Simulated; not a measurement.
Records of electronic-structure calculations.

```
! title: The 2H-WSSe bilayer (2H stacking) between two gates
! method: plane-wave DFT, PBE-D3(BJ), built-in PAW (and 1 further level or step)
! program: unnamed code
! settings of one run: cutoff 420 eV, 24×24×1 k-mesh, Fermi-Dirac occupations, smearing width 0.02585 eV, 2 layers, stack 2H-WSSe bilayer (2H stacking), gates two, opposite, displacement field 0, distance from the layer to a gate 5 Å
! cost: 9 runs, 11 min in all on 4 threads of Arm Neoverse V1, shared host (the runs of this entry)
! notes: The program’s warnings: xc potential rough in thin density. Spin-orbit coupling is left out, which matters for the bands of elements this heavy.
! gap with uncharged gates: 1.01 eV
! electrostatic distance between the gates: 8.78 Å
! geometric distance between the gates: 19.5 Å
! gap at 5.43 V/nm: 0.614 eV
CELL_PARAMETERS angstrom
3.21826 0.00000 0.00000
-1.60913 2.78710 0.00000
0.00000 0.00000 49.80118
ATOMIC_POSITIONS crystal
Se 0.33333 0.66667 0.40461
W 0.00000 0.00000 0.43912
S 0.33333 0.66667 0.47008
Se 0.00000 0.00000 0.52990
W 0.33333 0.66667 0.56440
S 0.00000 0.00000 0.59539
```

[Logs are printed without paths, hosts, clocks, repeated set-up lines and the standing remarks that a program may print on its own settings, such as how far it seeks lower states.]

[Hosts, paths, dates, database ids (printed as entryN), source tags and the programs' standing remarks are cut or masked in the printed files.]

[Maps of the electrostatic potential energy from the program leave out the sawtooth potential of an applied field or a dipole correction, so their vacuum need not be flat; planar profiles and work functions include it.]
